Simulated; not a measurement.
## W/1 ML Co on W(001), 2 substrate layers: parallel and opposed starts

Aim: find out whether W/1 ML Co on W(001), 2 substrate layers carries moments, and which collinear order costs least.

Calculated with an electronic-structure code; PBE; plane-wave spin-polarised DFT, collinear, PAW, relaxation of atoms; PAW set soft_1.

### 1. Starting point

The cell holds 4 atoms: 3 W and 1 Co. Its edges and angles: a = 3.165 Å, b = 3.165 Å, c = 18.309 Å, α = 90.0°, β = 90.0°, γ = 90.0°. pseudomorphic film on a typed substrate lattice, hard-sphere layer spacings, unrelaxed, 14 A of vacuum. Vacuum lies along c.

### 2. Coarse relaxation

The free atoms are relaxed at fixed cell.

Input file input.yaml:

```yaml
crystal:
  lattice:
    - [3.16469, 0.0, 0.0]
    - [0.0, 3.16469, 0.0]
    - [0.0, 0.0, 18.30896]
  atoms:
    - { symbol: W, position: [0.0, 0.0, 0.382326] }
    - { symbol: W, position: [0.5, 0.5, 0.468751] }
    - { symbol: Co, position: [0.0, 0.0, 0.543212], spin: 2.0 }
    - { symbol: W, position: [0.5, 0.5, 0.617674] }
magnetization:
  spin_polarized: true
kpoints:
  mp_grid: { grid: [8, 8, 1] }
hamiltonian:
  xc: pbe
  pseudopotentials: { kind: paw, paw: { folder: soft_1 } }
scf:
  occupations: { method: fermi_dirac, width: 0.15 }
  lower_state_search: "off"
relax:
  adjacent_minimum: "off"
  f_tol: 0.05
  max_steps: 40
```

Command:

```sh
$ dft run input.yaml --threads 4 --pin off --max-ram 8192MiB --backend cpu --events-out ev --progress --plain --runs-dir out
```

Numbers of over 12 decimals in the logs are rounded to 6 here.

The program printed:

```text
band count auto-derived: 38 (N_el = 59.0; filled up to band 30; 37 by the electrons, moments and atoms)
Engine: dft, aarch64-unknown-linux-gnu
Pseudopotentials: kind: paw
Pseudopotential: W, paw, valence charge 14, recommended cutoff 420 eV (normal), soft_1/W.paw
Pseudopotential: Co, paw, valence charge 17, recommended cutoff 420 eV (normal), soft_1/Co.paw
Functional definition: PBE
  parameter kappa = 0.804
  parameter beta = 0.066725
  exchange = pbe_x(kappa = kappa, mu = beta*pi^2/3)
  correlation = pbe_c(beta = beta)
Crystal: 4 atoms, lattice volume = 183.369 Å³
Basis set: ecut = 420 eV, 3621 PW (Γ), exchange–correlation on 48×48×250 points (8 copies of the dense FFT grid, shifted against one another)
Bands: 38, of which v1, the nominal top of the filled ones, is band 30 counted from 1 (29 counted from 0)
Symmetry: 8 space group operations
Space group: P4mm (ITA 99), of the structure as read, at distance tolerance 5.7e-5 Å
Magnetic group: BNS 99.163 (UNI 823), of the structure as read, at distance tolerance 5.7e-5 Å
k-points: 15 of 64
Non-local potential: W, projectors of the file, l = 0: 3, l = 1: 2, l = 2: 2, l = 3: 1
Non-local potential: Co, projectors of the file, l = 0: 3, l = 1: 2, l = 2: 3, l = 3: 1
PAW form: soft (Blöchl's): semilocal exchange-correlation on the pseudo side does not see the compensation charge
PAW one-centre angular grid: W, 590 points (default); XC on 64 Gauss nodes
PAW one-centre angular grid: Co, 590 points (default); XC on 64 Gauss nodes
Initial density: superposition of atomic densities (neutral atoms: chi_scale 0, normalization atom)
Starting moments: Σ|m| = 2 μB on 1 of 4 sites
Initial wavefunctions: pseudopotential atomic-orbital guess
Functional: x = pbe(κ = 0.804, μ = 0.219515), c = pbe(β = 0.066725)
SCF iter   1: F=—  HF=-36283.945168 eV  |F-HF|=—  |Δ(HF+E_count)|=         —  Δρ=1.12e-1 (↑3.02e-2 ↓1.12e-1)  dr2=8.33e1  dr2_m=4.11e0  M=0.302 μB ∫|m|=0.541 μB  β_m=0.30  ethr=3.10e-3  ⟨swp⟩=7.6  Hψ=5223  notcnv=0
preconditioner: auto → LDOS  [metal: Δε(μ)=0.019 eV  Ē_g=5.406 eV  σ=0.150 eV  W_gap=0.03  n_scr=40 (ndim 8)  ℏωp=14.2 eV  f_vac=0.550  D(μ)=3.41/eV (n_scr^D=10)]
spin=Collinear: LDOS preconditioning applied to the charge; magnetization (m = ρ↑ − ρ↓) channel mixes plain (no charge-response kernel on spin).
SCF iter   2: F=—  HF=-36279.320829 eV  |F-HF|=—  |Δ(HF+E_count)|=    4.62e0  Δρ=5.90e-2 (↑1.68e-2 ↓5.90e-2)  dr2=2.16e1  dr2_m=1.03e0  M=0.660 μB ∫|m|=0.825 μB  β_m=0.30  ethr=3.10e-3  ⟨swp⟩=3.2  Hψ=2172  notcnv=0
SCF iter   3: F=—  HF=-36278.438859 eV  |F-HF|=—  |Δ(HF+E_count)|=   8.82e-1  Δρ=2.77e-2 (↑1.82e-2 ↓2.77e-2)  dr2=7.36e0  dr2_m=6.22e-2  M=1.316 μB ∫|m|=1.490 μB  β_m=1.00  ethr=3.10e-3  ⟨swp⟩=3.1  Hψ=2041  notcnv=0
SCF iter   4: F=—  HF=-36278.414479 eV  |F-HF|=—  |Δ(HF+E_count)|=   2.44e-2  Δρ=2.95e-2 (↑6.69e-3 ↓2.95e-2)  dr2=4.01e0  dr2_m=2.84e-1  M=1.008 μB ∫|m|=1.175 μB  β_m=0.30  ethr=3.10e-3  ⟨swp⟩=2.2  Hψ=1705  notcnv=0
SCF iter   5: F=—  HF=-36278.358883 eV  |F-HF|=—  |Δ(HF+E_count)|=   5.56e-2  Δρ=1.95e-2 (↑4.44e-3 ↓1.95e-2)  dr2=1.63e0  dr2_m=1.05e-1  M=1.054 μB ∫|m|=1.210 μB  β_m=0.30  ethr=3.10e-3  ⟨swp⟩=1.8  Hψ=1241  notcnv=0
SCF iter   6: F=—  HF=-36278.324051 eV  |F-HF|=—  |Δ(HF+E_count)|=   3.48e-2  Δρ=2.74e-3 (↑2.74e-3 ↓2.17e-3)  dr2=8.60e-2  dr2_m=1.42e-3  M=1.205 μB ∫|m|=1.360 μB  β_m=1.00  ethr=2.76e-3  ⟨swp⟩=1.9  Hψ=1244  notcnv=0
SCF iter   7: F=—  HF=-36278.334615 eV  |F-HF|=—  |Δ(HF+E_count)|=   1.06e-2  Δρ=2.35e-3 (↑1.86e-3 ↓2.35e-3)  dr2=5.78e-2  dr2_m=4.74e-4  M=1.251 μB ∫|m|=1.405 μB  β_m=1.00  ethr=1.46e-4  ⟨swp⟩=1.6  Hψ=1402  notcnv=0
SCF iter   8: F=—  HF=-36278.337084 eV  |F-HF|=—  |Δ(HF+E_count)|=   2.47e-3  Δρ=1.02e-3 (↑4.58e-4 ↓1.02e-3)  dr2=1.17e-3  dr2_m=8.28e-4  M=1.262 μB ∫|m|=1.416 μB  β_m=0.30  ethr=9.80e-5  ⟨swp⟩=1.4  Hψ=1162  notcnv=0
[...]
Mixer restart at iter 18: flushing history
spin-set hold released at iteration 18 (site moments' squared step at or under half its running peak, from the soft ceiling on): the magnetisation degrees of freedom join the quasi-Newton model from the next iteration; the mixer history was flushed
SCF iter  19: F=—  HF=-36278.344702 eV  |F-HF|=—  |Δ(HF+E_count)|=   1.47e-4  Δρ=5.19e-4 (↑9.10e-5 ↓5.19e-4)  dr2=6.45e-4  dr2_m=1.29e-4  M=1.393 μB ∫|m|=1.577 μB  β_m=0.65  ethr=6.14e-9  ⟨swp⟩=2.2  Hψ=2121  notcnv=0
SCF iter  20: F=—  HF=-36278.344814 eV  |F-HF|=—  |Δ(HF+E_count)|=   1.12e-4  Δρ=6.71e-4 (↑1.40e-4 ↓6.71e-4)  dr2=8.66e-4  dr2_m=2.54e-4  M=1.398 μB ∫|m|=1.583 μB  β_m=0.10  ethr=6.14e-9  ⟨swp⟩=2.5  Hψ=2183  notcnv=0
SCF iter  21: F=—  HF=-36278.344669 eV  |F-HF|=—  |Δ(HF+E_count)|=   1.45e-4  Δρ=1.95e-4 (↑1.49e-4 ↓1.95e-4)  dr2=2.76e-4  dr2_m=4.67e-6  M=1.401 μB ∫|m|=1.587 μB  β_m=0.14  ethr=6.14e-9  ⟨swp⟩=2.7  Hψ=2385  notcnv=0
SCF iter  22: F=—  HF=-36278.344816 eV  |F-HF|=—  |Δ(HF+E_count)|=   1.47e-4  Δρ=7.31e-5 (↑5.46e-5 ↓7.31e-5)  dr2=1.66e-5  dr2_m=3.16e-6  M=1.411 μB ∫|m|=1.599 μB  β_m=0.56  ethr=6.14e-9  ⟨swp⟩=3.1  Hψ=2575  notcnv=0
SCF iter  23: F=—  HF=-36278.345076 eV  |F-HF|=—  |Δ(HF+E_count)|=   2.60e-4  Δρ=4.69e-5 (↑4.69e-5 ↓4.18e-5)  dr2=1.67e-5  dr2_m=9.20e-7  M=1.447 μB ∫|m|=1.644 μB  β_m=0.78  ethr=6.14e-9  ⟨swp⟩=5.0  Hψ=3760  notcnv=0
SCF iter  24: F=-36278.345073 eV  HF=-36278.345077 eV  |F-HF|=3.97e-6  |Δ(HF+E_count)|=   1.14e-6  Δρ=4.23e-5 (↑2.46e-5 ↓4.23e-5)  dr2=6.30e-6  dr2_m=8.78e-7  M=1.447 μB ∫|m|=1.643 μB  ethr=6.14e-9  ⟨swp⟩=1.6  Hψ=3049  notcnv=0
SCF 1 converged in 24 iterations: F = -36278.345073 eV  dr2 = 6.30e-6
[...]
relax step   1: F+E_penalty+E_count = -36278.34507289 eV  Δ(F+E_penalty+E_count) = +0.000e0 eV  max|allowed force component| = 1.704e0 eV/Å  Δτ_max = 0.0000 Å  (24 SCF iters, dr2 threshold 6.25e-5 eV, accepted)
[...]
relax step   2: F+E_penalty+E_count = -36278.70263158 eV  Δ(F+E_penalty+E_count) = -3.576e-1 eV  max|allowed force component| = 1.204e0 eV/Å  Δτ_max = 0.1999 Å  (12 SCF iters, dr2 threshold 1.00e-4 eV, accepted)
[...]
relax step   4: F+E_penalty+E_count = -36278.82568572 eV  Δ(F+E_penalty+E_count) = -4.710e-2 eV  max|allowed force component| = 1.412e-1 eV/Å  Δτ_max = 0.0748 Å  (10 SCF iters, dr2 threshold 1.00e-4 eV, accepted)
[...]
relax step   5: F+E_penalty+E_count = -36278.82657592 eV  Δ(F+E_penalty+E_count) = -8.902e-4 eV  max|allowed force component| = 3.834e-2 eV/Å  Δτ_max = 0.0125 Å  (12 SCF iters, accepted)
SCF converged after 12 iterations
Magnetization: -0.0000 μB (29.5000 up, 29.5000 down)
Absolute magnetization: 0.0000 μB (∫|ρ↑−ρ↓|, with the PAW one-centre terms)
Spin contamination: 0.0000 ħ² per cell (⟨S²⟩ above its minimum at these occupations)
Per-site moments (μB) at R_I (Å): [(-1.910267934530511e-6, 1.080158), (-1.5563921318112413e-6, 1.071091), (-1.6467268640669317e-5, 1.013084), (4.930099934879721e-6, 1.013084)]
Free energy (F): -36278.826576 eV
Harris-Foulkes:  -36278.826576 eV  (|F-HF|=7.20e-10)
Internal energy: -36278.445085 eV  (E = F + TS)
E sigma→0 (E₀):  -36278.635831 eV
Entropy (-TS):   -0.381491 eV (-95.373 meV/atom)
Fermi energy:    4.274519 eV
--- Per-component energies (eV) ---
  E_band       = -1487.598152
  E_kinetic    = 1556.009767
  E_local      = -53145.251998  (includes V_loc(G=0)·N_el)
  E_nonlocal   = 361.035815
  E_hartree    = 25794.987037
  E_xc         = -890.996649
  E_vxc        = -806.863442  (∫ρ·V_xc dr)
  E_paw        = -27305.251305  (= ΣΔE_a)
  E_vpaw       = -1042.497537  (= ΣTr[D̂ρ^β])
  E_aug_tail   = 0.000447  (compensation charges beyond the density's cutoff)
  E_ewald      = 17351.021800
  E_smearing   = -0.381491  (= −TS)
  E_closure    = -0.000000  (closes the sum)
  Σ components = -36278.826576   (vs F -36278.826576, Δ=0.00e0)
--- Forces (eV/Å), atoms counted from 1 ---
  atom   1  W      0.00000000     0.00000000    -0.03834358
  atom   2  W     -0.00000000     0.00000000     0.00215870
  atom   3  Co    -0.00000000     0.00000000     0.01028962
  atom   4  W      0.00000000     0.00000000     0.02589021
  max |Σ_I F_I| component: 5.04e-6 eV/Å
--- Relaxed structure (5 steps of the walk, 5 accepted, 0 SCFs on fresh bases) ---
  F+E_penalty+E_count = -36278.82657592 eV   max|allowed force component| = 3.834e-2 eV/Å
  atoms:
    - { symbol: W, position: [0, 0.0, 0.390194] }
    - { symbol: W, position: [0.5, 0.5, 0.464467] }
    - { symbol: Co, position: [0, 0.0, 0.551015] }
    - { symbol: W, position: [0.5, 0.5, 0.606287] }
```

Run time: 29 s. Hardware: 4 threads of Arm Neoverse V2, shared host; peak memory 0.54 GiB.

Relaxation path:

```
step  energy less that of the first step (eV)  largest force component (eV/Å)
   1                                   0.0000                          1.7043
   2                                  -0.3576                          1.2037
   3                                  -0.4335                          0.7865
   4                                  -0.4806                          0.1412
   5                                  -0.4815                          0.0383
```

The run keeps the 8 symmetry operations that it works with, so distortions that break them were not tested.

The atoms that moved most (Å):

```
atom     dx     dy      dz  length
  W4  0.000  0.000  -0.208   0.208
  W1  0.000  0.000   0.144   0.144
 Co3  0.000  0.000   0.143   0.143
  W2  0.000  0.000  -0.078   0.078
```

The relaxed structure:

```xyz
4
Lattice="3.1647 0.0000 0.0000 0.0000 3.1647 0.0000 0.0000 0.0000 18.3090" Properties=species:S:1:pos:R:3
W     0.0000    0.0000    7.1440
W     1.5823    1.5823    8.5039
Co    0.0000    0.0000   10.0885
W     1.5823    1.5823   11.1005
```

The relaxation ends 120 meV an atom lower, with a largest force component of 0.038 eV/Å.

### 3. Relaxation

The relaxation goes on from the geometry reached so far.

input.yaml, the sections that differ from step 2:

```yaml
crystal:
  lattice:
    - [3.16469, 0.0, 0.0]
    - [0.0, 3.16469, 0.0]
    - [0.0, 0.0, 18.30896]
  atoms:
    - { symbol: W, position: [0.0, 0.0, 0.39019367] }
    - { symbol: W, position: [0.5, 0.5, 0.4644671] }
    - { symbol: Co, position: [0.0, 0.0, 0.55101473], spin: 2.0 }
    - { symbol: W, position: [0.5, 0.5, 0.6062875] }
kpoints:
  mp_grid: { grid: [10, 10, 1] }
relax:
  adjacent_minimum: "off"
  f_tol: 0.01
  max_steps: 60
# magnetization, hamiltonian, scf: as in step 2
```

The program printed:

```text
[...]
Crystal: 4 atoms, lattice volume = 183.369 Å³
Basis set: ecut = 420 eV, 3621 PW (Γ), exchange–correlation on 48×48×250 points (8 copies of the dense FFT grid, shifted against one another)
Bands: 38, of which v1, the nominal top of the filled ones, is band 30 counted from 1 (29 counted from 0)
Symmetry: 8 space group operations
[...]
k-points: 21 of 100
[...]
Starting moments: Σ|m| = 2 μB on 1 of 4 sites
[...]
SCF iter   1: F=—  HF=-36283.770731 eV  |F-HF|=—  |Δ(HF+E_count)|=         —  Δρ=1.01e-1 (↑2.69e-2 ↓1.01e-1)  dr2=5.96e1  dr2_m=3.69e0  M=0.425 μB ∫|m|=0.659 μB  β_m=0.30  ethr=3.10e-3  ⟨swp⟩=7.9  Hψ=7623  notcnv=0
[...]
SCF iter   7: F=—  HF=-36278.794119 eV  |F-HF|=—  |Δ(HF+E_count)|=   1.32e-2  Δρ=8.51e-3 (↑4.52e-3 ↓8.51e-3)  dr2=4.99e-2  dr2_m=7.02e-2  M=0.656 μB ∫|m|=0.798 μB  β_m=0.30  ethr=1.56e-4  ⟨swp⟩=2.0  Hψ=1867  notcnv=0
[...]
spin-set hold released at iteration 7 (site moments contracting): the magnetisation degrees of freedom join the quasi-Newton model from the next iteration; the mixer history was flushed
SCF iter   8: F=—  HF=-36278.798491 eV  |F-HF|=—  |Δ(HF+E_count)|=   4.37e-3  Δρ=7.45e-3 (↑4.07e-3 ↓7.45e-3)  dr2=3.28e-2  dr2_m=5.51e-2  M=0.625 μB ∫|m|=0.763 μB  β_m=0.35  ethr=8.46e-5  ⟨swp⟩=1.1  Hψ=1668  notcnv=0
[...]
SCF iter  22: F=-36278.826263 eV  HF=-36278.826263 eV  |F-HF|=7.64e-10  |Δ(HF+E_count)|=   1.21e-8  Δρ=9.11e-7 (↑9.11e-7 ↓7.68e-7)  dr2=1.84e-9  dr2_m=8.54e-10  M=-0.000 μB ∫|m|=0.000 μB  ethr=2.29e-11  ⟨swp⟩=1.0  Hψ=4792  notcnv=0
[...]
SCF 1 converged in 22 iterations: F = -36278.826263 eV  dr2 = 1.84e-9
[...]
relax step   1: F+E_penalty+E_count = -36278.82626277 eV  Δ(F+E_penalty+E_count) = +0.000e0 eV  max|allowed force component| = 4.673e-2 eV/Å  Δτ_max = 0.0000 Å  (22 SCF iters, dr2 threshold 2.50e-6 eV, accepted)
[...]
relax step   2: F+E_penalty+E_count = -36278.82626183 eV  Δ(F+E_penalty+E_count) = +9.439e-7 eV  max|allowed force component| = 4.840e-2 eV/Å  Δτ_max = 0.0083 Å  (9 SCF iters, dr2 threshold 1.36e-7 eV, rejected (line search))
[...]
relax step   4: F+E_penalty+E_count = -36278.82626180 eV  Δ(F+E_penalty+E_count) = +9.741e-7 eV  max|allowed force component| = 4.841e-2 eV/Å  Δτ_max = 0.0083 Å  (9 SCF iters, dr2 threshold 1.36e-7 eV, rejected (line search))
[...]
relax step   5: F+E_penalty+E_count = -36278.82639574 eV  Δ(F+E_penalty+E_count) = -1.330e-4 eV  max|allowed force component| = 4.458e-3 eV/Å  Δτ_max = 0.0040 Å  (7 SCF iters, accepted)
SCF converged after 7 iterations
Magnetization: 0.0000 μB (29.5000 up, 29.5000 down)
Absolute magnetization: 0.0000 μB (∫|ρ↑−ρ↓|, with the PAW one-centre terms)
[...]
Per-site moments (μB) at R_I (Å): [(-1.4493635000141075e-6, 1.081014), (-6.990751800234483e-7, 1.071801), (6.914021152083421e-7, 1.012989), (2.4065722243313673e-6, 1.012989)]
Free energy (F): -36278.826396 eV
[...]
Internal energy: -36278.439113 eV  (E = F + TS)
E sigma→0 (E₀):  -36278.632754 eV
Entropy (-TS):   -0.387283 eV (-96.821 meV/atom)
Fermi energy:    4.269902 eV
[...]
--- Forces (eV/Å), atoms counted from 1 ---
  atom   1  W      0.00000000     0.00000000    -0.00196326
  atom   2  W      0.00000000     0.00000000    -0.00061425
  atom   3  Co     0.00000000     0.00000000     0.00445611
  atom   4  W      0.00000000     0.00000000    -0.00188810
  max |Σ_I F_I| component: 9.49e-6 eV/Å
--- Relaxed structure (5 steps of the walk, 3 accepted, 0 SCFs on fresh bases) ---
  F+E_penalty+E_count = -36278.82639574 eV   max|allowed force component| = 4.458e-3 eV/Å
  atoms:
    - { symbol: W, position: [0, 0.0, 0.389975] }
    - { symbol: W, position: [0.5, 0.5, 0.464467] }
    - { symbol: Co, position: [0, 0.0, 0.551139] }
    - { symbol: W, position: [0.5, 0.5, 0.606381] }
```

The job ended after 31 s (4 threads; peak memory 0.6 GiB).

No atom moved by 0.005 Å in the relaxation.

### 4. Order 1, typed as ferro +

The first start has every moment pointing the same way.

input.yaml, the sections that differ from step 3:

```yaml
crystal:
  lattice:
    - [3.16469, 0.0, 0.0]
    - [0.0, 3.16469, 0.0]
    - [0.0, 0.0, 18.30896]
  atoms:
    - { symbol: W, position: [0.0, 0.0, 0.38997539] }
    - { symbol: W, position: [0.5, 0.5, 0.46446699] }
    - { symbol: Co, position: [0.0, 0.0, 0.55113927], spin: 2.0 }
    - { symbol: W, position: [0.5, 0.5, 0.60638136] }
checkpoint:
  write: ground.run
  compress: false
  write_wavefunctions: false
  write_every: 100000
# magnetization, kpoints, hamiltonian, scf: as in step 3
# relax: removed
```

The program printed:

```text
[...]
Crystal: 4 atoms, lattice volume = 183.369 Å³
Basis set: ecut = 420 eV, 3621 PW (Γ)
Bands: 38, of which v1, the nominal top of the filled ones, is band 30 counted from 1 (29 counted from 0)
Symmetry: 8 space group operations
[...]
k-points: 21 of 100
[...]
Starting moments: Σ|m| = 2 μB on 1 of 4 sites
[...]
SCF iter   1: F=—  HF=-36283.770560 eV  |F-HF|=—  |Δ(HF+E_count)|=         —  Δρ=1.01e-1 (↑2.69e-2 ↓1.01e-1)  dr2=5.97e1  dr2_m=3.69e0  M=0.424 μB ∫|m|=0.659 μB  β_m=0.30  ethr=3.10e-3  ⟨swp⟩=7.9  Hψ=7640  notcnv=0
[...]
SCF iter  23: F=-36278.826374 eV  HF=-36278.826374 eV  |F-HF|=2.47e-10  |Δ(HF+E_count)|=   2.73e-9  Δρ=2.14e-7 (↑2.14e-7 ↓1.53e-7)  dr2=2.55e-10  dr2_m=4.03e-11  M=-0.000 μB ∫|m|=0.000 μB  ethr=1.99e-12  ⟨swp⟩=1.0  Hψ=5469  notcnv=0
[...]
SCF 1 converged in 23 iterations: F = -36278.826374 eV  dr2 = 2.55e-10
[...]
SCF converged after 23 iterations
Magnetization: -0.0000 μB (29.5000 up, 29.5000 down)
Absolute magnetization: 0.0000 μB (∫|ρ↑−ρ↓|, with the PAW one-centre terms)
[...]
Per-site moments (μB) at R_I (Å): [(-1.811282967737575e-5, 1.081014), (3.9620526188670225e-6, 1.071801), (8.529406353834722e-7, 1.012989), (3.3829057049150884e-6, 1.012989)]
Free energy (F): -36278.826374 eV
[...]
Internal energy: -36278.439092 eV  (E = F + TS)
E sigma→0 (E₀):  -36278.632733 eV
Entropy (-TS):   -0.387282 eV (-96.821 meV/atom)
Fermi energy:    4.269880 eV
[...]
```

Wall time 11 s (4 threads); peak memory 0.55 GiB.

The site moment vanishes on all atoms.

The run ends non-magnetic by the rule used here (no moment over 0.15 μB; the largest is 0.000).

(Part 1 of 2 ends here.)

[Logs and program files are shortened in this print: banners, set-up blocks, solver, clock and traceback lines can be left out without a mark of their own.]

[Logs are printed without paths, hosts, clocks, repeated set-up lines and the standing remarks that a program may print on its own settings, such as how far it seeks lower states.]

[Hosts, paths, dates, database ids (printed as entryN), source tags and the programs' standing remarks are cut or masked in the printed files.]

[Where a cell is said to come from a database of computed structures, the database is the Materials Project.]
